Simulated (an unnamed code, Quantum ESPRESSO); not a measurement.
# Mode couplings of Mg (P6_3/mmc) in a second program, part 2 of 5

Each step names its level of theory.

So far. Step 2 (Relaxing tightly for phonons): The largest force is now zero by symmetry and the largest stress component 0.0048 GPa. Step 3 (Ground state with pw.x): With these potentials, mesh and smearing the cell is at -0.041 GPa. The relaxed cell has a = 3.208, c = 5.152 Å (conventional setting).

**4. Second program, linear response: Fermi–Dirac smearing of 0.1 eV**

Level of this step: DFT PBE, scalar-relativistic, plane waves, GBRV ultrasoft pseudopotentials (Quantum ESPRESSO).

ph.x gives each mode's frequency and linewidth; λ of a mode follows from Gaussian double-delta sums over the k mesh, here at four widths.

Input file ph.in:

```
phonons and couplings
&inputph
   prefix = 'x'
   outdir = './tmp'
   tr2_ph = 1.0d-15
   fildyn = 'x.dyn'
   fildvscf = 'dvscf'
   ldisp = .true.
   nq1 = 3
   nq2 = 3
   nq3 = 2
   electron_phonon = 'simple'
   el_ph_ngauss = 0
   el_ph_sigma = 0.00734986
   el_ph_nsigma = 4
   alpha_mix(1) = 0.5
   amass(1) = 24.305
/
```

Launch:

```
$ OMP_NUM_THREADS=1 mpirun -n 4 ph.x -nk 4 -in ph.in > ph.x.log
```

The log of the run:

```text
[banner, memory and clock lines left out]
Program PHONON v.7.5

     ./tmp/x.save/

     IMPORTANT: XC functional enforced from input :
     Exchange-correlation= PBE
                           (   1   4   3   4   0   0   0)
     Any further DFT definition will be discarded
     Please, verify this is what you really want

     G-vector sticks info

     Reading collected, re-writing distributed wavefunctions in ./tmp/

     Dynamical matrices for ( 3, 3, 2)  uniform grid of q-points
     (   6 q-points):
       N         xq(1)         xq(2)         xq(3)
       1   0.000000000   0.000000000   0.000000000
       2   0.000000000   0.000000000  -0.311318426
       3   0.000000000   0.384900179   0.000000000
       4   0.000000000   0.384900179  -0.311318426
       5   0.333333333   0.577350269   0.000000000
       6   0.333333333   0.577350269  -0.311318426

     Number and degeneracy of irreps per q-point
       N         xq(1)         xq(2)         xq(3)   N irreps
       1   0.000000000   0.000000000   0.000000000       4
        1   2   1   2
       2   0.000000000   0.000000000  -0.311318426       2
        2   4
       3   0.000000000   0.384900179   0.000000000       6
     No degeneracy
       4   0.000000000   0.384900179  -0.311318426       6
     No degeneracy
       5   0.333333333   0.577350269   0.000000000       4
        1   1   2   2
       6   0.333333333   0.577350269  -0.311318426       3
        2   2   2

     Saving dvscf to file. Distribute only q points, not irreducible representations.

     Calculation of q =    0.0000000   0.0000000   0.0000000

     phonons and couplings

     bravais-lattice index     =            4
     lattice parameter (alat)  =       6.0619  a.u.
     unit-cell volume          =     309.8324 (a.u.)^3
     number of atoms/cell      =            2
     number of atomic types    =            1
     kinetic-energy cut-off    =      52.0000  Ry
     charge density cut-off    =     416.0000  Ry
     convergence threshold     =      1.0E-15
     beta                      =       0.5000
     number of iterations used =            4
     Exchange-correlation= PBE
                           (   1   4   3   4   0   0   0)

     celldm(1)=    6.06192  celldm(2)=    0.00000  celldm(3)=    1.60607
     celldm(4)=    0.00000  celldm(5)=    0.00000  celldm(6)=    0.00000

     crystal axes: (cart. coord. in units of alat)
               a(1) = (  1.0000  0.0000  0.0000 )
               a(2) = ( -0.5000  0.8660  0.0000 )
               a(3) = (  0.0000  0.0000  1.6061 )

     reciprocal axes: (cart. coord. in units 2 pi/alat)
               b(1) = (  1.0000  0.5774 -0.0000 )
               b(2) = (  0.0000  1.1547  0.0000 )
               b(3) = (  0.0000 -0.0000  0.6226 )

     Atoms inside the unit cell:

     Cartesian axes

     site n.  atom      mass           positions (alat units)
        1  Mg     24.3050   tau(    1) = (   -0.00000    0.57735    0.40152  )
        2  Mg     24.3050   tau(    2) = (    0.50000    0.28868    1.20455  )

     Computing dynamical matrix for
                    q = (   0.0000000   0.0000000   0.0000000 )

     25 Sym.Ops. (with q -> -q+G )

     G cutoff =  387.2169  (  44367 G-vectors)     FFT grid: ( 40, 40, 64)
     G cutoff =  193.6084  (  15669 G-vectors)  smooth grid: ( 27, 27, 48)

     number of k points=    76  Fermi-Dirac smearing, width (Ry)=  0.0073

     PseudoPot. # 1 for Mg read from file:
     ./pseudo/Mg.upf
     Pseudo is Ultrasoft, Zval = 10.0
     Using radial grid of  821 points,  7 beta functions with:
                l(1) =   0
                l(2) =   0
                l(3) =   0
                l(4) =   1
                l(5) =   1
                l(6) =   2
                l(7) =   2
     Q(r) pseudized with  8 coefficients,  rinner =    1.200   1.200   1.200
                                                       1.200   1.200

     Mode symmetry, D_6h(6/mmm) point group:

     Atomic displacements:
     There are    4 irreducible representations

     Representation     1      1 modes -  To be done

     Representation     2      2 modes -  To be done

     Representation     3      1 modes -  To be done

     Representation     4      2 modes -  To be done

     Alpha used in Ewald sum =   2.8000

     Representation #   1 mode #   1

     Self-consistent Calculation

     Pert. #  1: Fermi energy shift (Ry) =     0.0000E+00     6.2693E-38

      thresh= 1.000E-02 alpha_mix =  0.500 |ddv_scf|^2 =  1.032E-04

     Pert. #  1: Fermi energy shift (Ry) =    -2.2588E-21     0.0000E+00

      thresh= 1.016E-03 alpha_mix =  0.500 |ddv_scf|^2 =  2.042E-05

     Pert. #  1: Fermi energy shift (Ry) =    -1.1294E-21     0.0000E+00

      thresh= 4.519E-04 alpha_mix =  0.500 |ddv_scf|^2 =  2.288E-07

     Pert. #  1: Fermi energy shift (Ry) =    -5.6469E-22    -1.2245E-40

      thresh= 4.783E-05 alpha_mix =  0.500 |ddv_scf|^2 =  7.424E-10

     Pert. #  1: Fermi energy shift (Ry) =     0.0000E+00     0.0000E+00

      thresh= 2.725E-06 alpha_mix =  0.500 |ddv_scf|^2 =  1.041E-10

     Pert. #  1: Fermi energy shift (Ry) =    -5.6469E-22     4.7831E-43

      thresh= 1.020E-06 alpha_mix =  0.500 |ddv_scf|^2 =  1.176E-13

     Pert. #  1: Fermi energy shift (Ry) =    -5.6469E-22     1.1958E-43

      thresh= 3.429E-08 alpha_mix =  0.500 |ddv_scf|^2 =  7.933E-16

     End of self-consistent calculation

     Convergence has been achieved

     Representation #   2 modes #   2   3

     Self-consistent Calculation

     Pert. #  1: Fermi energy shift (Ry) =    -3.6140E-19     4.2091E-41
     Pert. #  2: Fermi energy shift (Ry) =     7.2280E-20    -3.8265E-41

      thresh= 1.000E-02 alpha_mix =  0.500 |ddv_scf|^2 =  2.322E-06

     Pert. #  1: Fermi energy shift (Ry) =    -1.3553E-19     3.2908E-40
     Pert. #  2: Fermi energy shift (Ry) =     5.4210E-20    -1.9132E-41

      thresh= 1.524E-04 alpha_mix =  0.500 |ddv_scf|^2 =  2.427E-07

     Pert. #  1: Fermi energy shift (Ry) =     3.1058E-21     4.2091E-41
     Pert. #  2: Fermi energy shift (Ry) =    -8.6821E-21    -3.8265E-41

      thresh= 4.927E-05 alpha_mix =  0.500 |ddv_scf|^2 =  3.091E-09

     Pert. #  1: Fermi energy shift (Ry) =    -2.2023E-20     2.4872E-41
     Pert. #  2: Fermi energy shift (Ry) =    -2.8234E-21    -1.7219E-41

      thresh= 5.560E-06 alpha_mix =  0.500 |ddv_scf|^2 =  1.750E-11

     Pert. #  1: Fermi energy shift (Ry) =     0.0000E+00     3.7368E-43
[...]
thresh= 4.183E-07 alpha_mix =  0.500 |ddv_scf|^2 =  1.961E-12

[...]
thresh= 1.400E-07 alpha_mix =  0.500 |ddv_scf|^2 =  4.895E-15

[...]
lattice parameter (alat)  =       6.0619  a.u.
     unit-cell volume          =     309.8324 (a.u.)^3
     number of atoms/cell      =            2
     number of atomic types    =            1
     number of electrons       =        20.00
     number of Kohn-Sham states=           20
     kinetic-energy cutoff     =      52.0000  Ry
     charge density cutoff     =     416.0000  Ry
     Exchange-correlation= PBE
                           (   1   4   3   4   0   0   0)

     celldm(1)=   6.061922  celldm(2)=   0.000000  celldm(3)=   1.606073
     celldm(4)=   0.000000  celldm(5)=   0.000000  celldm(6)=   0.000000

     crystal axes: (cart. coord. in units of alat)
               a(1) = (   1.000000   0.000000   0.000000 )
               a(2) = (  -0.500000   0.866025   0.000000 )
               a(3) = (   0.000000   0.000000   1.606073 )

     reciprocal axes: (cart. coord. in units 2 pi/alat)
               b(1) = (  1.000000  0.577350 -0.000000 )
               b(2) = (  0.000000  1.154701  0.000000 )
               b(3) = (  0.000000 -0.000000  0.622637 )

     PseudoPot. # 1 for Mg read from file:
     ./pseudo/Mg.upf
     Pseudo is Ultrasoft, Zval = 10.0
     Using radial grid of  821 points,  7 beta functions with:
[...]
l(7) =   2
     Q(r) pseudized with  8 coefficients,  rinner =    1.200   1.200   1.200
                                                       1.200   1.200

     atomic species   valence    mass     pseudopotential
     Mg               10.00    24.30500     Mg( 1.00)

     24 Sym. Ops., with inversion, found

   Cartesian axes

     site n.     atom                  positions (alat units)
         1        Mg     tau(   1) = (  -0.0000000   0.5773503   0.4015182  )
         2        Mg     tau(   2) = (   0.5000000   0.2886751   1.2045545  )

     number of k points=   248  Fermi-Dirac smearing, width (Ry)=  0.0073

     Number of k-points >= 100: set verbosity='high' to print them.

     Dense  grid:    44367 G-vectors     FFT dimensions: (  40,  40,  64)

     Smooth grid:    15669 G-vectors     FFT dimensions: (  27,  27,  48)

     The potential is recalculated from file :
     ./tmp/_ph0/x.q_6/x.save/charge-density

     Starting wfcs are   10 atomic +   10 random wfcs

     Band Structure Calculation
     Davidson diagonalization with overlap

     ethr =  5.00E-11,  avg # of iterations = 16.8

     End of band structure calculation

     Number of k-points >= 100: set verbosity='high' to print the bands.

     the Fermi energy is     5.3786 ev

     Writing config to output data dir ./tmp/_ph0/x.q_6/x.save/ :
     XML data file

     phonons and couplings

     bravais-lattice index     =            4
     lattice parameter (alat)  =       6.0619  a.u.
     unit-cell volume          =     309.8324 (a.u.)^3
     number of atoms/cell      =            2
     number of atomic types    =            1
     kinetic-energy cut-off    =      52.0000  Ry
     charge density cut-off    =     416.0000  Ry
     convergence threshold     =      1.0E-15
     beta                      =       0.5000
     number of iterations used =            4
     Exchange-correlation= PBE
                           (   1   4   3   4   0   0   0)

     celldm(1)=    6.06192  celldm(2)=    0.00000  celldm(3)=    1.60607
     celldm(4)=    0.00000  celldm(5)=    0.00000  celldm(6)=    0.00000

     crystal axes: (cart. coord. in units of alat)
               a(1) = (  1.0000  0.0000  0.0000 )
               a(2) = ( -0.5000  0.8660  0.0000 )
               a(3) = (  0.0000  0.0000  1.6061 )

     reciprocal axes: (cart. coord. in units 2 pi/alat)
               b(1) = (  1.0000  0.5774 -0.0000 )
               b(2) = (  0.0000  1.1547  0.0000 )
               b(3) = (  0.0000 -0.0000  0.6226 )

     Atoms inside the unit cell:

     Cartesian axes

     site n.  atom      mass           positions (alat units)
        1  Mg     24.3050   tau(    1) = (   -0.00000    0.57735    0.40152  )
        2  Mg     24.3050   tau(    2) = (    0.50000    0.28868    1.20455  )

     Computing dynamical matrix for
                    q = (   0.3333333   0.5773503  -0.3113184 )

     12 Sym.Ops. (no q -> -q+G )

     G cutoff =  387.2169  (  44367 G-vectors)     FFT grid: ( 40, 40, 64)
     G cutoff =  193.6084  (  15669 G-vectors)  smooth grid: ( 27, 27, 48)

     number of k points=   248  Fermi-Dirac smearing, width (Ry)=  0.0073

     PseudoPot. # 1 for Mg read from file:
     ./pseudo/Mg.upf
     Pseudo is Ultrasoft, Zval = 10.0
     Using radial grid of  821 points,  7 beta functions with:
                l(1) =   0
                l(2) =   0
                l(3) =   0
                l(4) =   1
                l(5) =   1
                l(6) =   2
                l(7) =   2
     Q(r) pseudized with  8 coefficients,  rinner =    1.200   1.200   1.200
                                                       1.200   1.200

     Atomic displacements:
     There are    3 irreducible representations

     Representation     1      2 modes -  To be done

     Representation     2      2 modes -  To be done

     Representation     3      2 modes -  To be done

     Alpha used in Ewald sum =   2.8000

     Representation #   1 modes #   1   2

     Self-consistent Calculation

[...]
End of self-consistent calculation

     Convergence has been achieved

     Representation #   2 modes #   3   4

     Self-consistent Calculation

[...]
End of self-consistent calculation

     Convergence has been achieved

     Representation #   3 modes #   5   6

     Self-consistent Calculation

      thresh= 1.000E-02 alpha_mix =  0.500 |ddv_scf|^2 =  7.595E-06

      thresh= 2.756E-04 alpha_mix =  0.500 |ddv_scf|^2 =  2.675E-07

      thresh= 5.173E-05 alpha_mix =  0.500 |ddv_scf|^2 =  3.098E-08

      thresh= 1.760E-05 alpha_mix =  0.500 |ddv_scf|^2 =  4.196E-10

      thresh= 2.048E-06 alpha_mix =  0.500 |ddv_scf|^2 =  7.577E-12

      thresh= 2.753E-07 alpha_mix =  0.500 |ddv_scf|^2 =  1.754E-13

      thresh= 4.188E-08 alpha_mix =  0.500 |ddv_scf|^2 =  3.574E-15

      thresh= 5.978E-09 alpha_mix =  0.500 |ddv_scf|^2 =  1.433E-17

     End of self-consistent calculation

     Convergence has been achieved

     Number of q in the star =    2
     List of q in the star:
          1   0.333333333   0.577350269  -0.311318426
          2  -0.333333333  -0.577350269   0.311318426

     Diagonalizing the dynamical matrix

     q = (    0.333333333   0.577350269  -0.311318426 )

 **************************************************************************
     freq (    1) =       4.032102 [THz] =     134.496455 [cm-1]
     freq (    2) =       4.032102 [THz] =     134.496455 [cm-1]
     freq (    3) =       6.166069 [THz] =     205.677927 [cm-1]
     freq (    4) =       6.166069 [THz] =     205.677927 [cm-1]
     freq (    5) =       6.930846 [THz] =     231.188128 [cm-1]
     freq (    6) =       6.930846 [THz] =     231.188128 [cm-1]
 **************************************************************************

     Gaussian Broadening:   0.007 Ry, ngauss=   0
     DOS =  7.534826 states/spin/Ry/Unit Cell at Ef=  5.340431 eV
     double delta at Ef =  0.055380
[...]
Gaussian Broadening:   0.015 Ry, ngauss=   0
     DOS =  5.650408 states/spin/Ry/Unit Cell at Ef=  5.373388 eV
     double delta at Ef = 13.190746
[...]
Gaussian Broadening:   0.022 Ry, ngauss=   0
     DOS =  5.360776 states/spin/Ry/Unit Cell at Ef=  5.388801 eV
     double delta at Ef = 28.776345
[...]
lambda(    5)=  0.0299   gamma=    7.36 GHz
     lambda(    6)=  0.0299   gamma=    7.36 GHz

     Gaussian Broadening:   0.029 Ry, ngauss=   0
     DOS =  5.348738 states/spin/Ry/Unit Cell at Ef=  5.397297 eV
     double delta at Ef = 40.056434
     lambda(    1)=  0.0119   gamma=    0.99 GHz
     lambda(    2)=  0.0119   gamma=    0.99 GHz
     lambda(    3)=  0.0274   gamma=    5.32 GHz
     lambda(    4)=  0.0274   gamma=    5.32 GHz
     lambda(    5)=  0.0429   gamma=   10.52 GHz
     lambda(    6)=  0.0429   gamma=   10.52 GHz
```

This step gave:

```yaml
highest_frequency_solved_or_plainly_interpolated: 252.6 cm⁻¹
omega_log_against_width: 23.57, 23.37, 23.56, 23.61 meV, at widths 0.1 to 0.4 eV
```

As ph.x prints them, no sum rule imposed; at the zone centre the sum is no linewidth. Double-delta sums:

```tsv
q1	q2	q3	star	mode	omega (meV)	lambda_q, sigma 0.1 eV	lambda_q, sigma 0.2 eV	lambda_q, sigma 0.3 eV	lambda_q, sigma 0.4 eV	half width at sigma 0.2 (meV)
0	0	0	1	1	-1.598	0	0	0	0	2.48e-4
0	0	0	1	2	-1.168	0	0	0	0	8.27e-5
0	0	0	1	3	-1.168	0	0	0	0	8.27e-5
0	0	0	1	4	15.76	0.0849	0.0391	0.024	0.0172	0.01266
0	0	0	1	5	15.76	0.0849	0.0391	0.024	0.0172	0.01266
0	0	0	1	6	31.32	7.00e-4	0.041	0.0757	0.0679	0.05248
0	0	0.5	1	1	11.51	0	2.00e-4	0.0011	0.002	4.14e-5
0	0	0.5	1	2	11.51	0	2.00e-4	0.0011	0.002	4.14e-5
0	0	0.5	1	3	11.51	0	2.00e-4	0.0011	0.002	4.14e-5
0	0	0.5	1	4	11.51	0	2.00e-4	0.0011	0.002	4.14e-5
0	0	0.5	1	5	21.9	0	0.0093	0.0384	0.064	0.005831
0	0	0.5	1	6	21.9	0	0.0093	0.0384	0.064	0.005831
0	0.3333	0	6	1	12.87	0.0323	0.0177	0.0121	0.01	0.003846
0	0.3333	0	6	2	14.01	0.0526	0.0422	0.0263	0.0217	0.01079
0	0.3333	0	6	3	20.94	0.0082	0.0112	0.0112	0.0097	0.00641
0	0.3333	0	6	4	23.46	0.1244	0.1028	0.0894	0.0828	0.07386
0	0.3333	0	6	5	26.17	0.0674	0.0506	0.0533	0.0566	0.04524
0	0.3333	0	6	6	27.15	0.075	0.0808	0.0759	0.0687	0.07775
0	0.3333	0.5	6	1	17.19	0	0.0022	0.0066	0.0096	8.69e-4
0	0.3333	0.5	6	2	17.19	0	0.0022	0.0066	0.0096	8.69e-4
0	0.3333	0.5	6	3	18.85	0.002	0.0089	0.0161	0.0186	0.004136
0	0.3333	0.5	6	4	18.85	0.002	0.0089	0.0161	0.0186	0.004136
0	0.3333	0.5	6	5	28.27	3.00e-4	0.0095	0.026	0.0371	0.009884
0	0.3333	0.5	6	6	28.27	3.00e-4	0.0095	0.026	0.0371	0.009884
0.3333	0.3333	0	2	1	21.12	0.0151	0.0078	0.0125	0.0212	0.004508
0.3333	0.3333	0	2	2	21.12	0.0151	0.0078	0.0125	0.0212	0.004508
0.3333	0.3333	0	2	3	22.75	0	0.0013	0.0069	0.012	8.69e-4
0.3333	0.3333	0	2	4	23.8	0.5163	0.2768	0.1778	0.1322	0.2046
0.3333	0.3333	0	2	5	23.8	0.5163	0.2768	0.1778	0.1322	0.2046
0.3333	0.3333	0	2	6	27.58	0.5569	0.2329	0.1205	0.0809	0.2311
0.3333	0.3333	0.5	2	1	16.68	0	0.0026	0.0083	0.0119	9.51e-4
0.3333	0.3333	0.5	2	2	16.68	0	0.0026	0.0083	0.0119	9.51e-4
0.3333	0.3333	0.5	2	3	25.5	0	0.0088	0.0198	0.0274	0.007486
0.3333	0.3333	0.5	2	4	25.5	0	0.0088	0.0198	0.0274	0.007486
0.3333	0.3333	0.5	2	5	28.66	0	0.0111	0.0299	0.0429	0.01195
0.3333	0.3333	0.5	2	6	28.66	0	0.0111	0.0299	0.0429	0.01195
```

Mean over the q mesh without its centre; few wavevectors enter, so none of the widths can be taken as converged. Coupling constant λ, lambda against Gaussian width:

```tsv
Gaussian width (eV)	coupling constant λ, lambda
0.100	0.319
0.200	0.223
0.300	0.207
0.400	0.208
```

λ runs from 0.319 at 0.1 eV to 0.208 at 0.4 eV.

(Part 2 of 5 ends here.)

[Logs are printed without paths, hosts, clocks, repeated set-up lines and the standing remarks that a program may print on its own settings, such as how far it seeks lower states.]

[Hosts, paths, dates, database ids (printed as entryN), source tags and the programs' standing remarks are cut or masked in the printed files.]
